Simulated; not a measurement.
## 1T-SnSSe bilayer (AA) in a perpendicular field

Aim: how the 1T-SnSSe bilayer (AA) screens a field along its normal, and what the field does to its bands. A positive field points along +c.

Main program and level: unnamed code; plane-wave DFT, PBE-D3(BJ), built-in PAW.

## Step 1: Starting point

The cell holds 6 atoms: 2 Se, 2 Sn and 2 S. Its edges and angles: a = 3.785 Å, b = 3.785 Å, c = 45.246 Å, α = 90.0°, β = 90.0°, γ = 120.0°. Regions: layer 1: 1T-SnSSe, 3 atoms (1 Se, 1 Sn and 1 S); layer 2: 1T-SnSSe, 3 atoms (1 Se, 1 Sn and 1 S). Vacuum lies along c.

## Step 2: Relaxation

The starting cell is a guess, so the in-plane lattice and the atoms are relaxed first, with the slab cut off from its images along the normal.

Input file input.yaml:

```yaml
crystal:
  lattice:
    - [3.785, 0.0, 0.0]
    - [-1.8925, 3.2779061533, 0.0]
    - [0.0, 0.0, 45.245742039]
  atoms:
    - { symbol: Se, position: [0.6666666667, 0.3333333333, 0.4210340939] }
    - { symbol: Sn, position: [0.0, 0.0, 0.446526964] }
    - { symbol: S, position: [0.3333333333, 0.6666666667, 0.466295171] }
    - { symbol: Se, position: [0.6666666667, 0.3333333333, 0.533704829] }
    - { symbol: Sn, position: [0.0, 0.0, 0.5591976993] }
    - { symbol: S, position: [0.3333333333, 0.6666666667, 0.5789659061] }
  periodic: [true, true, false]
kpoints:
  mp_grid: { grid: [12, 12, 1] }
hamiltonian:
  xc: pbe
  dispersion: d3bj
scf:
  occupations: { method: fermi_dirac, width: 0.05 }
  convergence: { dr2_threshold: 1.0e-09 }
relax:
  f_tol: 0.004
  max_steps: 90
  cell: {}
output:
  write_potential: true
  write_density: true
  volumetric_format: npy
```

Started as:

```
$ dft run input.yaml --threads 2 --pin off --max-ram 3072MiB --backend cpu --events-out ev --progress --plain --runs-dir out
```

Numbers of over 12 decimals in the logs are rounded to 6 here.

What it wrote:

```text
Warning: relax.cell: scf.convergence.dr2_threshold = 1e-9 eV is looser than the 2.04097967491e-10 eV advised for a relaxation that steers and ends on the stress (1e-10 eV for each atom of the cell: 6, times the square of relax.cell.stress_2d_tol = 0.05 N/m over 17.1 Å (the atoms' height at the walk's start and 5 Å past either face), 2.916e-2 GPa, over a crystal's default 0.05). What an SCF threshold leaves in a stress goes as its square root, and in the free energy as the threshold itself, and one threshold admits the most on a small cell: [figures from the program's tests cut] Set scf.convergence.dr2_threshold to 2.04097967491e-10 eV or tighter. [rest of the remark cut]
Engine: dft, x86_64-unknown-linux-gnu
Pseudopotentials: kind: paw
Pseudopotential: Se, paw, valence charge 16, recommended cutoff 420 eV (normal), Se.paw
Pseudopotential: Sn, paw, valence charge 14, recommended cutoff 420 eV (normal), Sn.paw
Pseudopotential: S, paw, valence charge 6, recommended cutoff 420 eV (normal), S.paw
Functional definition: PBE
  parameter kappa = 0.804
  parameter beta = 0.066725
  exchange = pbe_x(kappa = kappa, mu = beta*pi^2/3)
  correlation = pbe_c(beta = beta)
Crystal: 6 atoms, lattice volume = 561.358 Å³
Basis set: ecut = 420 eV, 10987 PW (Γ), exchange–correlation on 54×54×640 points (8 copies of the dense FFT grid, shifted against one another)
Bands: 44, of which v1, the nominal top of the filled ones, is band 36 counted from 1 (35 counted from 0)
Symmetry: 6 space group operations
Space group: P3m1 (ITA 156), of the structure as read, at distance tolerance 8.2e-5 Å
k-points: 19 of 144 (time reversal used)
Non-local potential: Se, projectors of the file, l = 0: 2, l = 1: 2, l = 2: 3, l = 3: 1
Non-local potential: Sn, projectors of the file, l = 0: 2, l = 1: 2, l = 2: 2, l = 3: 2
Non-local potential: S, projectors of the file, l = 0: 2, l = 1: 2, l = 2: 2
PAW form: soft (Blöchl's): semilocal exchange-correlation on the pseudo side does not see the compensation charge
PAW one-centre angular grid: Se, 590 points (default); XC on 64 Gauss nodes
PAW one-centre angular grid: Sn, 590 points (default); XC on 64 Gauss nodes
PAW one-centre angular grid: S, 110 points (default); XC on 64 Gauss nodes
Initial density: superposition of atomic densities (neutral atoms: chi_scale 0, normalization atom), corrected by the library's trained network
Initial wavefunctions: pseudopotential atomic-orbital guess
Functional: x = pbe(κ = 0.804, μ = 0.219515), c = pbe(β = 0.066725)
SCF iter   1: F=—  HF=-24789.239286 eV  |F-HF|=—  |Δ(HF+E_count)|=         —  Δρ=2.27e-3  dr2=6.59e-2  ethr=1.77e-3  ⟨swp⟩=16.9  Hψ=5927  notcnv=0  defer=17
preconditioner: auto → Resta (q_TF=auto, 1.937 Å⁻¹)  ε∞=1.5  [insulator: Δε(μ)=0.927 eV  Ē_g=16.733 eV  σ=0.050 eV  W_gap=1.00  n_scr=56 (ndim 8)  ℏωp=11.3 eV  f_vac=0.760  D(μ)=0.00/eV (n_scr^D=0)  ε∞_Penn≈1.5  vacuum switching on, ρ_ref=2.0e-2 e/Å³]
SCF iter   2: F=—  HF=-24789.224903 eV  |F-HF|=—  |Δ(HF+E_count)|=   1.44e-2  Δρ=1.03e-3  dr2=3.47e-2  ethr=9.16e-5  ⟨swp⟩=4.2  Hψ=1953  notcnv=0  defer=52
SCF iter   3: F=—  HF=-24789.221255 eV  |F-HF|=—  |Δ(HF+E_count)|=   3.65e-3  Δρ=5.31e-4  dr2=9.20e-3  ethr=4.82e-5  ⟨swp⟩=3.7  Hψ=1376  notcnv=0  defer=52
SCF iter   4: F=—  HF=-24789.220471 eV  |F-HF|=—  |Δ(HF+E_count)|=   7.84e-4  Δρ=2.79e-4  dr2=1.07e-3  ethr=1.28e-5  ⟨swp⟩=2.4  Hψ=1027  notcnv=0  defer=52
SCF iter   5: F=—  HF=-24789.220758 eV  |F-HF|=—  |Δ(HF+E_count)|=   2.88e-4  Δρ=1.32e-4  dr2=5.73e-4  ethr=1.48e-6  ⟨swp⟩=3.3  Hψ=1508  notcnv=0  defer=52
SCF iter   6: F=—  HF=-24789.220754 eV  |F-HF|=—  |Δ(HF+E_count)|=   4.19e-6  Δρ=5.77e-5  dr2=1.56e-5  ethr=7.96e-7  ⟨swp⟩=2.7  Hψ=1025  notcnv=0  defer=52
SCF iter   7: F=—  HF=-24789.220721 eV  |F-HF|=—  |Δ(HF+E_count)|=   3.37e-5  Δρ=1.98e-5  dr2=1.69e-6  ethr=2.17e-8  ⟨swp⟩=3.5  Hψ=1922  notcnv=0  defer=52
SCF iter   8: F=—  HF=-24789.220777 eV  |F-HF|=—  |Δ(HF+E_count)|=   5.64e-5  Δρ=6.14e-6  dr2=1.71e-7  ethr=2.35e-9  ⟨swp⟩=3.4  Hψ=1793  notcnv=0  defer=52
SCF iter   9: F=—  HF=-24789.220777 eV  |F-HF|=—  |Δ(HF+E_count)|=   1.47e-7  Δρ=1.76e-6  dr2=1.39e-8  ethr=2.38e-10  ⟨swp⟩=3.3  Hψ=1552  notcnv=0  defer=52
SCF iter  10: F=—  HF=-24789.220777 eV  |F-HF|=—  |Δ(HF+E_count)|=   2.79e-8  Δρ=5.23e-7  dr2=1.79e-9  ethr=1.93e-11  ⟨swp⟩=3.4  Hψ=1757  notcnv=0  defer=52
SCF iter  11: F=-24789.220777 eV  HF=-24789.220777 eV  |F-HF|=1.21e-9  |Δ(HF+E_count)|=   6.13e-9  Δρ=1.63e-7  dr2=1.83e-10  ethr=1.39e-12  ⟨swp⟩=12.6  Hψ=6456  notcnv=0
SCF 1 converged in 11 iterations: F = -24789.220777 eV  dr2 = 1.83e-10
  greatest PAW one-centre occupation: 1.000 electrons in one spin orbital (limit 2), on the Se atom at site 3 (counted from 0), in its partial waves of l = 2
relax step   1: F+E_penalty+E_count = -24789.22077714 eV  Δ(F+E_penalty+E_count) = +0.000e0 eV  max|allowed force component| = 5.153e0 eV/Å  Δτ_max = 0.0000 Å  P = +36.476 N/m  Ω = 561.358 Å³  fix = [c, alpha, beta]  reactions: c +0.000 N/m  (11 SCF iters, accepted)
Crystal: 6 atoms, lattice volume = 577.064 Å³
Basis set: ecut = 420 eV, 11215 PW (Γ), exchange–correlation on 54×54×640 points (8 copies of the dense FFT grid, shifted against one another)
Initial density: handed on by an earlier stage of this run
Initial wavefunctions: those handed on with the density
iter 1 solved again at ethr=3.25e-4 eV; its pass at ethr=3.10e-3 eV (dr2=2.34e-1 eV) is discarded
SCF iter   1: F=—  HF=-24792.744335 eV  |F-HF|=—  |Δ(HF+E_count)|=         —  Δρ=5.43e-3  dr2=2.31e-1  ethr=3.25e-4  ⟨swp⟩=4.4  Hψ=5661  notcnv=0
preconditioner: auto → Resta (q_TF=auto, 1.929 Å⁻¹)  ε∞=1.5  [insulator: Δε(μ)=0.818 eV  Ē_g=16.227 eV  σ=0.050 eV  W_gap=1.00  n_scr=56 (ndim 8)  ℏωp=11.1 eV  f_vac=0.754  D(μ)=0.00/eV (n_scr^D=0)  ε∞_Penn≈1.5  vacuum switching on, ρ_ref=1.9e-2 e/Å³]
SCF iter   2: F=—  HF=-24792.695046 eV  |F-HF|=—  |Δ(HF+E_count)|=   4.93e-2  Δρ=2.64e-3  dr2=6.41e-2  ethr=3.21e-4  ⟨swp⟩=5.4  Hψ=1726  notcnv=0
SCF iter   3: F=—  HF=-24792.701368 eV  |F-HF|=—  |Δ(HF+E_count)|=   6.32e-3  Δρ=1.68e-3  dr2=1.32e-1  ethr=8.90e-5  ⟨swp⟩=5.4  Hψ=1934  notcnv=0  defer=17
SCF iter   4: F=—  HF=-24792.687134 eV  |F-HF|=—  |Δ(HF+E_count)|=   1.42e-2  Δρ=1.02e-3  dr2=6.60e-3  ethr=8.90e-5  ⟨swp⟩=3.9  Hψ=1386  notcnv=0  defer=44
SCF iter   5: F=—  HF=-24792.687760 eV  |F-HF|=—  |Δ(HF+E_count)|=   6.26e-4  Δρ=4.08e-4  dr2=4.45e-3  ethr=9.17e-6  ⟨swp⟩=3.8  Hψ=1636  notcnv=0  defer=44
SCF iter   6: F=—  HF=-24792.687310 eV  |F-HF|=—  |Δ(HF+E_count)|=   4.50e-4  Δρ=1.79e-4  dr2=1.77e-4  ethr=6.18e-6  ⟨swp⟩=2.3  Hψ=1104  notcnv=0  defer=43
[...]
relax step   5: F+E_penalty+E_count = -24794.44566577 eV  Δ(F+E_penalty+E_count) = -8.267e-2 eV  max|allowed force component| = 1.159e-1 eV/Å  Δτ_max = 0.1944 Å  P = -0.997 N/m  Ω = 562.348 Å³  energy of the carried Pulay correction = -1.151e-4 eV  fix = [c, alpha, beta]  reactions: c -0.000 N/m  (13 SCF iters, accepted)
relax step   6: F+E_penalty+E_count = -24794.46821792 eV  Δ(F+E_penalty+E_count) = -2.255e-2 eV  max|allowed force component| = 1.269e-1 eV/Å  Δτ_max = 0.1252 Å  P = -0.390 N/m  Ω = 553.617 Å³  energy of the carried Pulay correction = +9.072e-4 eV  fix = [c, alpha, beta]  reactions: c -0.000 N/m  (13 SCF iters, accepted)
relax step   7: F+E_penalty+E_count = -24794.47130724 eV  Δ(F+E_penalty+E_count) = -3.089e-3 eV  max|allowed force component| = 5.166e-2 eV/Å  Δτ_max = 0.0419 Å  P = -0.087 N/m  Ω = 551.822 Å³  energy of the carried Pulay correction = +1.119e-3 eV  fix = [c, alpha, beta]  reactions: c -0.000 N/m  (10 SCF iters, accepted)
relax step   8: F+E_penalty+E_count = -24794.47159406 eV  Δ(F+E_penalty+E_count) = -2.868e-4 eV  max|allowed force component| = 2.703e-3 eV/Å  Δτ_max = 0.0080 Å  P = -0.018 N/m  Ω = 551.473 Å³  energy of the carried Pulay correction = +1.161e-3 eV  fix = [c, alpha, beta]  reactions: c -0.000 N/m  (9 SCF iters, accepted)
relax step   9: F+E_penalty+E_count = -24794.47100325 eV  Δ(F+E_penalty+E_count) = +5.908e-4 eV  max|allowed force component| = 2.586e-3 eV/Å  Δτ_max = 0.0000 Å  P = -0.060 N/m  Ω = 551.473 Å³  fix = [c, alpha, beta]  reactions: c -0.000 N/m  stress off target by 5.97e-2 N/m on what of the cell is left free  SCF on the basis re-selected at this cell (its energy is not comparable with the rows above)  (7 SCF iters)
relax step  10: F+E_penalty+E_count = -24794.47105973 eV  Δ(F+E_penalty+E_count) = -5.648e-5 eV  max|allowed force component| = 2.050e-3 eV/Å  Δτ_max = 0.0035 Å  P = +0.014 N/m  Ω = 550.926 Å³  energy of the carried Pulay correction = +3.437e-5 eV  fix = [c, alpha, beta]  reactions: c +0.000 N/m  (8 SCF iters, accepted)
iter 1 solved again at ethr=4.90e-7 eV; its pass at ethr=3.10e-3 eV (dr2=3.53e-4 eV) is discarded
SCF iter   1: F=—  HF=-24794.470953 eV  |F-HF|=—  |Δ(HF+E_count)|=         —  Δρ=1.24e-6  dr2=8.18e-9  ethr=4.90e-7  ⟨swp⟩=5.4  Hψ=8453  notcnv=0
eigensolver tolerance schedule: the retry pair's looser diagonalisation over-reported the residual by 43087.07 of it (diagonalisation noise at an unbounded share of the residual, at the tolerance the schedule requests for it); recorded, not acted on — ethr = c·dr2/N_el stays at c = 1.0e-1
preconditioner: auto → Resta (q_TF=auto, 1.944 Å⁻¹)  ε∞=1.5  [insulator: Δε(μ)=0.806 eV  Ē_g=15.722 eV  σ=0.050 eV  W_gap=1.00  n_scr=44 (ndim 8)  ℏωp=11.4 eV  f_vac=0.723  D(μ)=0.00/eV (n_scr^D=0)  ε∞_Penn≈1.5  vacuum switching on, ρ_ref=1.8e-2 e/Å³]
SCF iter   2: F=—  HF=-24794.471026 eV  |F-HF|=—  |Δ(HF+E_count)|=   7.31e-5  Δρ=9.36e-7  dr2=8.87e-9  ethr=1.14e-11  ⟨swp⟩=6.7  Hψ=3570  notcnv=0
SCF iter   3: F=—  HF=-24794.471026 eV  |F-HF|=—  |Δ(HF+E_count)|=   2.46e-9  Δρ=5.58e-7  dr2=2.06e-9  ethr=1.14e-11  ⟨swp⟩=2.5  Hψ=1175  notcnv=0
SCF iter   4: F=—  HF=-24794.471026 eV  |F-HF|=—  |Δ(HF+E_count)|=  2.76e-10  Δρ=4.45e-7  dr2=2.01e-9  ethr=2.86e-12  ⟨swp⟩=2.6  Hψ=1284  notcnv=0
SCF iter   5: F=-24794.471026 eV  HF=-24794.471026 eV  |F-HF|=6.55e-11  |Δ(HF+E_count)|=  1.67e-10  Δρ=2.14e-7  dr2=3.51e-10  ethr=1.39e-12  ⟨swp⟩=13.1  Hψ=6660  notcnv=0
SCF 11 converged in 5 iterations: F = -24794.471026 eV  dr2 = 3.51e-10
relax step  11: F+E_penalty+E_count = -24794.47102603 eV  Δ(F+E_penalty+E_count) = +3.370e-5 eV  max|allowed force component| = 2.030e-3 eV/Å  Δτ_max = 0.0000 Å  P = +0.014 N/m  Ω = 550.926 Å³  fix = [c, alpha, beta]  reactions: c +0.000 N/m  stress off target by 1.37e-2 N/m on what of the cell is left free  SCF on the basis re-selected at this cell (its energy is not comparable with the rows above)  (5 SCF iters)
basis re-selected at this cell: Δ(F+E_penalty+E_count) = +3.370e-5 eV, ΔP = +0.000 N/m vs the last step (what re-selecting the basis moved, of the pressure what is left beyond the Pulay correction that the steps carried, after the strain that the cell walked since its last selection, with what the two solves' SCF thresholds leave and, on support functions, any second-order correction that the steps lacked; it is no m [...]
WARN: The input density's exchange-correlation potential varies sharply where the density is thin. Do not read a vacuum level from v_tot or v_xc, or from such a field of the output density. On a cell that repeats whose density bears no net charge and no dipole along the vacuum's axis use v_es (v_loc + v_h of the components); under efield.dipole_correction with no amplitude use v_es + v_field, which holds any external [...]
SCF converged after 5 iterations
Free energy (F): -24794.471026 eV
Harris-Foulkes:  -24794.471026 eV  (|F-HF|=6.55e-11)
Internal energy: -24794.471000 eV  (E = F + TS)
E sigma→0 (E₀):  -24794.471013 eV
Entropy (-TS):   -0.000026 eV (-0.004 meV/atom)
Fermi energy:    -5.679681 eV
--- Per-component energies (eV) ---
  E_band       = -1960.990841
  E_kinetic    = 824.248696
  E_local      = -301449.089265  (includes V_loc(G=0)·N_el)
  E_nonlocal   = -1195.664908
  E_hartree    = 150359.084774
  E_xc         = -1164.029605
  E_vxc        = -559.351449  (∫ρ·V_xc dr)
  E_paw        = -13306.635221  (= ΣΔE_a)
  E_vpaw       = -299.299018  (= ΣTr[D̂ρ^β])
  E_aug_tail   = -0.001197  (compensation charges beyond the density's cutoff)
  E_ewald      = 141139.370392
  E_disp       = -1.754668  (pairwise vdW)
  E_smearing   = -0.000026  (= −TS)
  E_closure    = -0.000000  (closes the sum)
  Σ components = -24794.471026   (vs F -24794.471026, Δ=0.00e0)
--- Forces (eV/Å), atoms counted from 1 ---
  atom   1  Se     0.00000000    -0.00000000     0.00129078
  atom   2  Sn     0.00000000     0.00000000    -0.00059879
  atom   3  S      0.00000000     0.00000000    -0.00175592
  atom   4  Se     0.00000000    -0.00000000     0.00203018
  atom   5  Sn     0.00000000    -0.00000000    -0.00007861
  atom   6  S      0.00000000     0.00000000    -0.00088949
  max |Σ_I F_I| component: 1.85e-6 eV/Å
--- 2D stress c σ (N/m, compression-positive) ---
        0.013727      -0.000000       0.000000
       -0.000000       0.013727       0.000000
        0.000000       0.000000       0.000000
  P = ½ c Tr σ = 0.0137 N/m
--- Band table (eV; the first three rows and the last of 19) ---
  k-point 0: bands = [... 32 lower, -6.2699, -6.2699, -6.1100, -6.1100, -4.6849, -3.8950, -2.9636, -2.7034, ... 4 higher]
  k-point 1: bands = [... 32 lower, -6.6877, -6.4482, -6.2915, -6.1137, -4.2637, -3.7582, -2.5365, -2.3101, ... 4 higher]
  k-point 2: bands = [... 32 lower, -7.3171, -6.5587, -6.3779, -6.1608, -3.9983, -3.6891, -2.2065, -1.8396, ... 4 higher]
  k-point 18: bands = [... 32 lower, -7.5820, -7.4187, -6.8576, -6.7313, -4.5385, -3.8736, -1.1364, -1.0320, ... 4 higher]
  the weakly bound empty levels are not read free of the cell's end (no_gap_told)
--- Relaxed structure (9 steps of the walk, 9 accepted, 2 SCFs on fresh bases) ---
  F+E_penalty+E_count = -24794.47102603 eV   max|allowed force component| = 2.030e-3 eV/Å   (the final SCF, on the basis selected at the relaxed cell)
  cell:  # Å, volume = 550.9258 Å³
    - [3.749664, 2.6153834292554724e-18, 0]
    - [-1.874832, 3.247304, 0]
    - [0, 0, 45.245742039]
  atoms:
    - { symbol: Se, position: [0.666667, 0.333333, 0.401050] }
    - { symbol: Sn, position: [-2.1491097904598526e-17, 0, 0.436811] }
    - { symbol: S, position: [0.333333, 0.666667, 0.469115] }
    - { symbol: Se, position: [0.666667, 0.333333, 0.531665] }
    - { symbol: Sn, position: [1.8127349413527718e-17, 0, 0.567393] }
    - { symbol: S, position: [0.333333, 0.666667, 0.599692] }
```

Wall time 10 min (2 threads of Intel Xeon at 2.50GHz (Skylake/Cascade Lake), shared host); peak memory 0.97 GiB.

Relaxation path:

```csv
step,energy less that of the first step (eV),largest force component (eV/Å),volume (Å³)
1,0.0000,5.1528,561.36
2,-3.4664,3.1580,577.06
3,-4.8369,1.3349,574.88
4,-5.1422,0.1990,565.97
5,-5.2249,0.1159,562.35
6,-5.2474,0.1269,553.62
7,-5.2505,0.0517,551.82
8,-5.2508,0.0027,551.47
9*,-5.2502,0.0026,551.47
10,-5.2503,0.0021,550.93
11*,-5.2502,0.0020,550.93
```

Relaxation steps marked * repeat the geometry before them on a plane-wave basis chosen anew for their cell, so energy and pressure can jump there.

Forces are held to the 6 operations that the run works with; a distortion that breaks them can't arise in this run.

```csv
cell as run,before,after,change
a (Å),3.785,3.750,-0.9 %
b (Å),3.785,3.750,-0.9 %
```

The atoms that moved most (Å, along periodic axes as changes of fractional coordinates times the final cell, across vacuum about the mean position):

```csv
atom,dx,dy,dz,length
S6,0.000,0.000,0.938,0.938
Se1,0.000,0.000,-0.904,0.904
Sn2,0.000,0.000,-0.440,0.440
Sn5,0.000,0.000,0.371,0.371
S3,0.000,0.000,0.128,0.128
Se4,0.000,0.000,-0.092,0.092
```

The relaxed structure:

```cif
data_structure
_symmetry_space_group_name_H-M 'P 1'
_symmetry_Int_Tables_number 1
_cell_length_a 3.7497
_cell_length_b 3.7497
_cell_length_c 45.2457
_cell_angle_alpha 90.000
_cell_angle_beta 90.000
_cell_angle_gamma 120.000
_cell_volume 550.93
loop_
_atom_site_label
_atom_site_type_symbol
_atom_site_fract_x
_atom_site_fract_y
_atom_site_fract_z
_atom_site_occupancy
Se1 Se 0.66667 0.33333 0.40105 1
Sn2 Sn 0.00000 0.00000 0.43681 1
S3 S 0.33333 0.66667 0.46911 1
Se4 Se 0.66667 0.33333 0.53166 1
Sn5 Sn 0.00000 0.00000 0.56739 1
S6 S 0.33333 0.66667 0.59969 1
```

The lattice constant a goes from 3.785 to 3.750 Å.

(Continued in part 2 of 2.)

[Logs are printed without paths, hosts, clocks, repeated set-up lines and the standing remarks that a program may print on its own settings, such as how far it seeks lower states.]

[Hosts, paths, dates, database ids (printed as entryN), source tags and the programs' standing remarks are cut or masked in the printed files.]

[Maps of the electrostatic potential energy from the program leave out the sawtooth potential of an applied field or a dipole correction, so their vacuum need not be flat; planar profiles and work functions include it.]
